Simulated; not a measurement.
# W(100) + 1 ML Se (hollow) / vacuum / W(100): current against voltage, part 2 of 2

Wanted: I(V), the biased transmission and the potential profile of W(100) + 1 ML Se (hollow) / vacuum / W(100).

unnamed code; plane-wave DFT, PBE, PAW files; relaxation of a short slab with its outermost layers held (the session's first sound run).

So far. Step 2 (Relaxing the junction's middle): The largest force component on a free atom ends at 0.0076 eV/Å, under the tolerance of 0.03, after 5 steps.

### Step 3. The bias sweep

Bulk layers are now laid under and over the relaxed middle, so that the leads repeat exactly. The density is solved on a 6×6 mesh with one point along the slab's normal, since vacuum closes the cell; the transmission takes a finer 14×14 mesh, because tunnelling weighs small parts of the zone. The current is taken at 300 K, and the energy step of 0.036 eV resolves that Fermi function; the density is filled with the wider smearing of 0.1 eV, which the coarser mesh needs. The outer part of each lead acts as a reservoir. Both signs of the bias are run because the two electrodes differ.

This step: plane-wave DFT, PBE, PAW files; density and current solved under bias between two reservoirs (Landauer), middle relaxed in a short slab, bulk layers laid on.

System of this step: W(100) + 1 ML Se (hollow) / vacuum / W(100). The cell holds 30 atoms: 29 W and 1 Se. Cell: a = 3.165 Å, b = 3.165 Å, c = 62.834 Å, α = 90.0°, β = 90.0°, γ = 90.0°. It derives from W. Regions: left lead, 16 atoms (15 W and 1 Se); right lead, 14 atoms (14 W). Vacuum lies along c.

Input file input.yaml:

```yaml
crystal:
  lattice:
    - [3.1648, 0.0, 0.0]
    - [0.0, 3.1648, 0.0]
    - [0.0, 0.0, 62.8342552493]
  atoms:
    - { symbol: W, position: [0.0, 0.0, 0.111404201] }
    - { symbol: W, position: [0.5, 0.5, 0.1365879164] }
    - { symbol: W, position: [0.0, 0.0, 0.1617716317] }
    - { symbol: W, position: [0.5, 0.5, 0.1869553471] }
    - { symbol: W, position: [0.0, 0.0, 0.2121390625] }
    - { symbol: W, position: [0.5, 0.5, 0.2373227779] }
    - { symbol: W, position: [0.0, 0.0, 0.2625064932] }
    - { symbol: W, position: [0.5, 0.5, 0.2876902086] }
    - { symbol: W, position: [0.0, 0.0, 0.312873924] }
    - { symbol: W, position: [0.5, 0.5, 0.3380576394] }
    - { symbol: W, position: [0.0, 0.0, 0.3632413547] }
    - { symbol: W, position: [0.5, 0.5, 0.3884250701] }
    - { symbol: W, position: [0.0, 0.0, 0.4136087855] }
    - { symbol: W, position: [0.5, 0.5, 0.4382652244] }
    - { symbol: W, position: [0.0, 0.0, 0.4647840691] }
    - { symbol: Se, position: [0.5, 0.5, 0.4878019039] }
    - { symbol: W, position: [0.0, 0.0, 0.5639597794] }
    - { symbol: W, position: [0.5, 0.5, 0.5863912145] }
    - { symbol: W, position: [0.0, 0.0, 0.6115749299] }
    - { symbol: W, position: [0.5, 0.5, 0.6367586453] }
    - { symbol: W, position: [0.0, 0.0, 0.6619423606] }
    - { symbol: W, position: [0.5, 0.5, 0.687126076] }
    - { symbol: W, position: [0.0, 0.0, 0.7123097914] }
    - { symbol: W, position: [0.5, 0.5, 0.7374935068] }
    - { symbol: W, position: [0.0, 0.0, 0.7626772221] }
    - { symbol: W, position: [0.5, 0.5, 0.7878609375] }
    - { symbol: W, position: [0.0, 0.0, 0.8130446529] }
    - { symbol: W, position: [0.5, 0.5, 0.8382283683] }
    - { symbol: W, position: [0.0, 0.0, 0.8634120836] }
    - { symbol: W, position: [0.5, 0.5, 0.888595799] }
kpoints:
  mp_grid: { grid: [6, 6, 1] }
hamiltonian:
  xc: pbe
scf:
  occupations: { method: fermi_dirac, width: 0.1 }
  max_iter: 80
output:
  current_voltage:
    leads: [[5, 7], [23, 25]]
    bias: [0.5, -0.5, 1.0, -1.0]
    kmesh: [14, 14]
    de: 0.036
    electrode_ends: [15, 16]
  write_potential: true
  write_density: true
  volumetric_format: npy
  elf: true
```

On the command line:

```console
dft run input.yaml --threads 4 --pin off --max-ram 15360MiB --backend cpu --events-out ev --progress --plain --runs-dir out
```

Numbers of over 12 decimals in the logs are rounded to 6 here.

What it wrote:

```text
[...]
Crystal: 30 atoms, lattice volume = 629.345 Å³
Basis set: ecut = 420 eV, 12401 PW (Γ)
Bands: 254, of which v1, the nominal top of the filled ones, is band 211 counted from 1 (210 counted from 0)
Symmetry: 8 space group operations
[...]
k-points: 10 of 36
[...]
SCF iter   1: F=—  HF=-306621.582326 eV  |F-HF|=—  |Δ(HF+E_count)|=         —  Δρ=9.28e-3  dr2=4.49e1  ethr=1.77e-3  ⟨swp⟩=7.5  Hψ=10730  notcnv=0
[...]
SCF iter  10: F=-306621.237620 eV  HF=-306621.237620 eV  |F-HF|=4.89e-8  |Δ(HF+E_count)|=   3.32e-8  Δρ=1.56e-6  dr2=7.16e-8  ethr=2.37e-11  ⟨swp⟩=9.2  Hψ=6358  notcnv=0
SCF 1 converged in 10 iterations: F = -306621.237620 eV  dr2 = 7.16e-8
[...]
bias +0 V, iteration  1: dr2 4.89e-2 eV, mean Fermi level 15.9530 eV
bias +0 V, iteration  2: dr2 2.78e-3 eV, mean Fermi level 15.9553 eV
bias +0 V, iteration  3: dr2 6.02e-4 eV, mean Fermi level 15.9553 eV
bias +0 V, iteration  4: dr2 4.13e-5 eV, mean Fermi level 15.9557 eV
bias +0 V, iteration  5: dr2 1.82e-6 eV, mean Fermi level 15.9559 eV
bias +0 V, iteration  6: dr2 3.86e-7 eV, mean Fermi level 15.9560 eV
bias +0 V, iteration  7: dr2 8.28e-8 eV, mean Fermi level 15.9561 eV
bias +0.5 V, iteration  1: dr2 3.07e2 eV, mean Fermi level 15.9542 eV
bias +0.5 V, iteration  2: dr2 2.52e1 eV, mean Fermi level 15.9480 eV
bias +0.5 V, iteration  3: dr2 4.69e0 eV, mean Fermi level 15.9489 eV
bias +0.5 V, iteration  4: dr2 1.74e-1 eV, mean Fermi level 15.9457 eV
bias +0.5 V, iteration  5: dr2 7.99e-3 eV, mean Fermi level 15.9451 eV
bias +0.5 V, iteration  6: dr2 6.90e-4 eV, mean Fermi level 15.9448 eV
bias +0.5 V, iteration  7: dr2 2.45e-4 eV, mean Fermi level 15.9447 eV
bias +0.5 V, iteration  8: dr2 1.81e-5 eV, mean Fermi level 15.9447 eV
bias +0.5 V, iteration  9: dr2 1.72e-6 eV, mean Fermi level 15.9447 eV
bias +0.5 V, iteration 10: dr2 2.27e-7 eV, mean Fermi level 15.9447 eV
bias +0.5 V, iteration 11: dr2 5.51e-8 eV, mean Fermi level 15.9447 eV
bias -0.5 V, iteration  1: dr2 3.09e-2 eV, mean Fermi level 15.9649 eV
bias -0.5 V, iteration  2: dr2 1.16e-2 eV, mean Fermi level 15.9637 eV
bias -0.5 V, iteration  3: dr2 1.13e-3 eV, mean Fermi level 15.9630 eV
bias -0.5 V, iteration  4: dr2 7.59e-5 eV, mean Fermi level 15.9626 eV
bias -0.5 V, iteration  5: dr2 3.33e-6 eV, mean Fermi level 15.9625 eV
bias -0.5 V, iteration  6: dr2 5.85e-7 eV, mean Fermi level 15.9625 eV
bias -0.5 V, iteration  7: dr2 1.30e-7 eV, mean Fermi level 15.9625 eV
bias -0.5 V, iteration  8: dr2 2.74e-8 eV, mean Fermi level 15.9625 eV
bias +1 V, iteration  1: dr2 4.93e-1 eV, mean Fermi level 15.9410 eV
bias +1 V, iteration  2: dr2 1.11e-1 eV, mean Fermi level 15.9394 eV
bias +1 V, iteration  3: dr2 6.71e-3 eV, mean Fermi level 15.9389 eV
bias +1 V, iteration  4: dr2 4.35e-4 eV, mean Fermi level 15.9381 eV
bias +1 V, iteration  5: dr2 1.24e-4 eV, mean Fermi level 15.9380 eV
bias +1 V, iteration  6: dr2 1.06e-5 eV, mean Fermi level 15.9379 eV
bias +1 V, iteration  7: dr2 3.22e-6 eV, mean Fermi level 15.9378 eV
bias +1 V, iteration  8: dr2 8.29e-8 eV, mean Fermi level 15.9378 eV
bias -1 V, iteration  1: dr2 3.03e0 eV, mean Fermi level 15.9851 eV
bias -1 V, iteration  2: dr2 7.03e-1 eV, mean Fermi level 15.9811 eV
bias -1 V, iteration  3: dr2 2.91e-2 eV, mean Fermi level 15.9773 eV
bias -1 V, iteration  4: dr2 8.39e-3 eV, mean Fermi level 15.9761 eV
bias -1 V, iteration  5: dr2 2.18e-3 eV, mean Fermi level 15.9759 eV
bias -1 V, iteration  6: dr2 1.22e-4 eV, mean Fermi level 15.9754 eV
bias -1 V, iteration  7: dr2 2.25e-5 eV, mean Fermi level 15.9754 eV
bias -1 V, iteration  8: dr2 7.15e-6 eV, mean Fermi level 15.9753 eV
bias -1 V, iteration  9: dr2 3.43e-7 eV, mean Fermi level 15.9753 eV
bias -1 V, iteration 10: dr2 2.21e-7 eV, mean Fermi level 15.9753 eV
bias -1 V, iteration 11: dr2 4.94e-8 eV, mean Fermi level 15.9753 eV
transmission: 177 of 1764 steps passed
transmission: 355 of 1764 steps passed
[...]
transmission: 1764 of 1764 steps passed
[...]
SCF converged after 10 iterations
Free energy (F): -306621.237620 eV
[...]
Internal energy: -306620.621205 eV  (E = F + TS)
E sigma→0 (E₀):  -306620.929412 eV
Entropy (-TS):   -0.616415 eV (-20.547 meV/atom)
Fermi energy:    15.956296 eV
[...]
--- Band table (eV; the first three rows and the last of 10) ---
  k-point 0: bands = [... 207 lower, 15.4808, 15.5028, 15.5155, 15.5155, 15.6650, 15.6685, 15.7421, 15.7421, ... 39 higher]
  k-point 1: bands = [... 207 lower, 15.6724, 15.7564, 15.9478, 16.0815, 16.0820, 16.1864, 16.2134, 16.2247, ... 39 higher]
  k-point 2: bands = [... 207 lower, 15.4738, 15.5137, 15.6999, 15.8086, 15.9087, 15.9483, 16.0167, 16.1055, ... 39 higher]
  k-point 9: bands = [... 207 lower, 16.5301, 17.7158, 17.7634, 17.8594, 17.8629, 18.0133, 18.0133, 18.0976, ... 39 higher]
--- Current–voltage curve ---
  leads      : [5, 7] from 7.00 to 25.99 and [23, 25] from 36.85 to 55.83 Å, reservoirs outside 19.08 and 43.75
  electrodes : end at 30.65 and 35.44 Å
  density    : 377 bands, filled at a thermal energy of 1.000e-1 eV; current at 300 K
  bias (V)   current (A)   every other point   every other energy   edges, levels   drop (V)   electrons moved   misfit (meV)   iterations
        +0      0.0000e0            0.0000e0             0.0000e0        0.0000e0     +0.000            0.00e0           87.3   7
      +0.5     3.2853e-6           2.6355e-6            3.2876e-6       1.1696e-9     +0.477           8.59e-3           84.2   11
      -0.5    -2.1447e-6          -1.9892e-6           -2.1925e-6       6.4687e-9     -0.472          -9.69e-3           82.8   8
        +1     7.5974e-6           4.7576e-6            7.6252e-6       4.7387e-8     +0.944           1.47e-2           86.6   8
        -1    -4.2574e-6          -2.9110e-6           -4.2411e-6       1.0119e-7     -0.947          -1.87e-2           63.3   11
  At 0 V the conductance is 5.2260e-6 S, 5.2176e13 S/m².
```

Run time: 32 min. Hardware: 4 threads of Arm Neoverse V2, shared host; peak memory 5.8 GiB; 1.5 h of CPU time.

This step gave:

```
free energy                               : -306621.2376 eV
energy at zero smearing                   : -306620.9294 eV
Fermi energy                              : 15.96 eV
conductance at 0 V                        : 5.22e13 S/m²
conductance at 0 V per cell               : 0.06745 G₀
current at 0.5 V                          : 3.29e-6 A
voltage drop at 0.5 V                     : 0.4767 V
current at -0.5 V                         : -2.14e-6 A
voltage drop at -0.5 V                    : -0.4723 V
current at 1 V                            : 7.60e-6 A
voltage drop at 1 V                       : 0.9438 V
current at -1 V                           : -4.26e-6 A
voltage drop at -1 V                      : -0.9473 V
cell area                                 : 10.02 Å²
I/V at the lowest positive bias, per cell : 0.08480 G₀
```

Cell area 10.016 Å². The current through one cell, I by bias:

| bias (V) | current through one cell, I (μA) |
| --- | --- |
| -1.000 | -4.26 |
| -0.500 | -2.14 |
| 0.000 | 0 |
| 0.500 | 3.29 |
| 1.000 | 7.60 |

Curves for up to five of the biases; the window between the two Fermi levels is ±V/2. Table of transmission per spin, zone mean by energy, zero at the mean Fermi level; read off at these points:

| energy (eV) | 0 V | 0.5 V | -0.5 V | 1 V | -1 V |
| --- | --- | --- | --- | --- | --- |
| -0.792 | - | - | - | 0.0149 | 0.0311 |
| -0.720 | - | - | - | 0.0119 | 0.0228 |
| -0.648 | - | - | - | 0.0280 | 0.0197 |
| -0.612 | - | - | - | 0.0297 | 0.0120 |
| -0.540 | - | 0.00788 | 0.0312 | 0.0252 | 0.0189 |
| -0.468 | - | 0.0282 | 0.0564 | 0.0455 | 0.0225 |
| -0.396 | - | 0.0593 | 0.0343 | 0.0467 | 0.0272 |
| -0.360 | - | 0.0620 | 0.0376 | 0.0620 | 0.0354 |
| -0.288 | 0.0288 | 0.0805 | 0.0597 | 0.0657 | 0.0231 |
| -0.216 | 0.0404 | 0.0836 | 0.0870 | 0.106 | 0.0608 |
| -0.144 | 0.0447 | 0.0856 | 0.0503 | 0.0714 | 0.0700 |
| -0.108 | 0.0516 | 0.0826 | 0.0369 | 0.0868 | 0.0858 |
| -0.036 | 0.0622 | 0.0871 | 0.0380 | 0.0982 | 0.0790 |
| 0.000 | 0.0676 | 0.0834 | 0.0419 | 0.101 | 0.0525 |
| 0.036 | 0.0732 | 0.0620 | 0.0452 | 0.105 | 0.0475 |
| 0.108 | 0.0797 | 0.0693 | 0.0522 | 0.118 | 0.0499 |
| 0.144 | 0.0832 | 0.0933 | 0.0558 | 0.127 | 0.0506 |
| 0.216 | 0.0872 | 0.0984 | 0.0636 | 0.120 | 0.0524 |
| 0.252 | 0.0899 | 0.101 | 0.0708 | 0.134 | 0.0555 |
| 0.288 | 0.0874 | 0.105 | 0.0773 | 0.138 | 0.0596 |
| 0.360 | - | 0.123 | 0.0858 | 0.136 | 0.0683 |
| 0.396 | - | 0.132 | 0.0868 | 0.128 | 0.0711 |
| 0.468 | - | 0.176 | 0.0842 | 0.121 | 0.0831 |
| 0.540 | - | 0.141 | 0.0863 | 0.0988 | 0.0782 |
| 0.612 | - | - | - | 0.124 | 0.0880 |
| 0.648 | - | - | - | 0.129 | 0.0807 |
| 0.720 | - | - | - | 0.145 | 0.0761 |
| 0.792 | - | - | - | 0.151 | 0.0725 |

Open channels of the leads at 0 V, zone mean against energy, zero at the Fermi level:

| energy (eV) | channels left | channels right |
| --- | --- | --- |
| -0.288 | 1.23 | 1.23 |
| -0.252 | 1.21 | 1.23 |
| -0.216 | 1.21 | 1.21 |
| -0.180 | 1.21 | 1.21 |
| -0.144 | 1.23 | 1.23 |
| -0.108 | 1.23 | 1.23 |
| -0.072 | 1.19 | 1.21 |
| -0.036 | 1.17 | 1.19 |
| 0.000 | 1.23 | 1.21 |
| 0.036 | 1.23 | 1.23 |
| 0.072 | 1.28 | 1.23 |
| 0.108 | 1.26 | 1.28 |
| 0.144 | 1.5 | 1.48 |
| 0.180 | 1.68 | 1.60 |
| 0.216 | 1.56 | 1.58 |
| 0.252 | 1.64 | 1.60 |
| 0.288 | 1.56 | 1.64 |

Table of Hartree potential energy less that at 0 V, planar mean by z:

| z (Å) | 0.5 V (eV) | -0.5 V (eV) | 1 V (eV) | -1 V (eV) |
| --- | --- | --- | --- | --- |
| 0.0 | -0.0109 | 0.00723 | -0.0162 | 0.0216 |
| 2.5 | 0.116 | -0.119 | 0.239 | -0.234 |
| 5.0 | 0.228 | -0.231 | 0.463 | -0.461 |
| 7.5 | 0.239 | -0.245 | 0.482 | -0.482 |
| 10.0 | 0.239 | -0.245 | 0.483 | -0.482 |
| 12.5 | 0.236 | -0.240 | 0.478 | -0.473 |
| 15.0 | 0.233 | -0.233 | 0.471 | -0.461 |
| 17.5 | 0.231 | -0.224 | 0.465 | -0.442 |
| 20.0 | 0.230 | -0.224 | 0.462 | -0.442 |
| 22.5 | 0.225 | -0.223 | 0.443 | -0.441 |
| 25.0 | 0.220 | -0.219 | 0.424 | -0.432 |
| 27.5 | 0.215 | -0.211 | 0.392 | -0.418 |
| 30.0 | 0.205 | -0.202 | 0.363 | -0.405 |
| 32.5 | 0.0754 | -0.0400 | 0.116 | -0.107 |
| 35.0 | -0.261 | 0.245 | -0.511 | 0.420 |
| 37.5 | -0.242 | 0.235 | -0.461 | 0.436 |
| 40.0 | -0.250 | 0.244 | -0.482 | 0.477 |
| 42.5 | -0.248 | 0.247 | -0.485 | 0.505 |
| 45.0 | -0.244 | 0.249 | -0.478 | 0.508 |
| 47.5 | -0.250 | 0.250 | -0.496 | 0.510 |
| 50.0 | -0.257 | 0.254 | -0.510 | 0.516 |
| 52.5 | -0.261 | 0.256 | -0.516 | 0.518 |
| 55.0 | -0.262 | 0.256 | -0.519 | 0.519 |
| 57.5 | -0.257 | 0.255 | -0.514 | 0.518 |
| 60.0 | -0.154 | 0.151 | -0.306 | 0.311 |
| 62.5 | -0.0278 | 0.0241 | -0.0504 | 0.0559 |

ELF in the ca plane at fractional y = 0.500, with atoms of W and Se within 0.2 Å of it. It is the smooth field of the valence electrons, not physical close to the nuclei.

Ten even steps from '0' (0.02) to '9' (0.86), each cell a mean:
```
45545432345455422355433443210000123445543234
23554333334553233234446788864100123455433323
62442477742442677622357768997200123454257774
72231561551332732731256415998300023442165165
72342574752432755731357537998300023443256474
43453356533553466423357889986100123455335653
34555321234554311245445666542000123445532123
55445543455445543455432221000000123444554345
```
Columns run along c (16.0 Å, from fractional 0.35 to 0.60 of the cell), rows up along a (3.2 Å). Atoms in or near the plane, at fractional coordinates: W at (0.39, 0.50), W at (0.44, 0.50), Se at (0.49, 0.50), W at (0.59, 0.50).

Valence density in the ca plane at fractional y = 0.500, with atoms of W and Se within 0.2 Å of it. It is the smooth field of the valence electrons, not physical close to the nuclei.

Ten steps, logarithmic in the rise over the least value, from '0' (0 e/Å³) to '9' (35 e/Å³), each cell a mean:
```
11111111111111111111111110000000000001111111
21111123211111222211111222100000000001112321
42111355531112455421112465210000000001135553
52111455541112555521113798310000000000145554
42111355541112555521113686310000000000145553
31111244421111344311112343100000000001124432
11111111111111111111111111000000000001111111
11111111111111111111111100000000000001111111
```
Columns run along c (16.0 Å, from fractional 0.35 to 0.60 of the cell), rows up along a (3.2 Å). Atoms in or near the plane, at fractional coordinates: W at (0.39, 0.50), W at (0.44, 0.50), Se at (0.49, 0.50), W at (0.59, 0.50).

Electrostatic potential energy in the ca plane at fractional y = 0.500, with atoms of W and Se within 0.2 Å of it. With pseudopotentials it is smooth inside the atoms' cores, unlike the true potential.

Ten even steps from '0' (-50 eV) to '9' (20 eV), each cell a mean:
```
99999998999999988999999999999999999999999899
78999865689998766789998777899999999999986568
47998520258997411379987676799999999999852126
26898400037986100158986787689999999999730004
27998400048996200268986787689999999999840014
68998743478998533589997666799999999999864347
89999887889999887899999888999999999999988789
99999999999999999999999999999999999999999999
```
Columns run along c (16.0 Å, from fractional 0.35 to 0.60 of the cell; values clipped at the 3rd and 97th percentile), rows up along a (3.2 Å). Atoms in or near the plane, at fractional coordinates: W at (0.39, 0.50), W at (0.44, 0.50), Se at (0.49, 0.50), W at (0.59, 0.50).

The biased cycles converged, and the potential of a lead differs from one period to the next by at most 87 meV, more than the few hundredths of an eV wanted.

By hand: at 1 V the transmission averages 0.0991 per spin between −V/2 and V/2, so I ≈ G0 T V = 7.748×10⁻⁵ S × 0.0991 × 1 V = 7.7e-6 A, against 7.6e-6 A from the program's sum.

### Step 4. Differences of the sweep

This step: plane-wave DFT, PBE, PAW files; density and current solved under bias between two reservoirs (Landauer), differences of the sweep.

dI/dV by differences against bias:

| bias (V) | dI/dV by differences (G0 a cell) |
| --- | --- |
| -0.750 | 0.0545 |
| -0.250 | 0.0554 |
| 0.250 | 0.0848 |
| 0.750 | 0.111 |

Rectification, by row:

| \|V\| (V) | I(+V) / \|I(-V)\| |
| --- | --- |
| 0.5 | 1.532 |
| 1 | 1.784 |

### Step 5. Summary of results

```json
{
 "conductance at 0 V": "5.2e13 S/m²",
 "current density at -1 V": "-4.25e13 A/m²",
 "current density at -0.5 V": "-2.14e13 A/m²",
 "current density at 0.5 V": "3.28e13 A/m²",
 "current density at 1 V": "7.59e13 A/m²",
 "voltage drop at 1 V": "0.944 V"
}
```

In words: The junction passes 7.6e13 A/m² at 1 V and has a conductance of 5.2e13 S/m² at 0 V. With 0.067 G0 per surface cell the junction lies between tunnelling and contact. 94.4 % of the bias falls between the cuts in the two leads at 1 V, the rest at the reservoirs. From 0.5 to 1 V in size, I/V changes by a factor of 1.2 on the positive branch (superlinear) and 0.99 on the negative one (near linear). The conductance at 0 V is 0.80 times I/V at 0.5 V: the 0 V transmission averaged over ±0.25 eV is 0.065; the step from there to 0.085 is the change of the transmission under bias. The leads' potential fails to repeat by up to 87 meV, more than the few hundredths of an eV wanted. On every other k-point the current differs by up to 37 % (at 1 V), so the mesh isn't converged. After relaxation the Se layer stands 1.4 Å over the lower face and 4.8 Å under the upper one. A full monolayer in a 1×1 cell is an idealisation; many of these adsorbates order at lower coverage. Spin-orbit coupling is left out, which matters for W.

[Logs are printed without paths, hosts, clocks, repeated set-up lines and the standing remarks that a program may print on its own settings, such as how far it seeks lower states.]

[Hosts, paths, dates, database ids (printed as entryN), source tags and the programs' standing remarks are cut or masked in the printed files.]
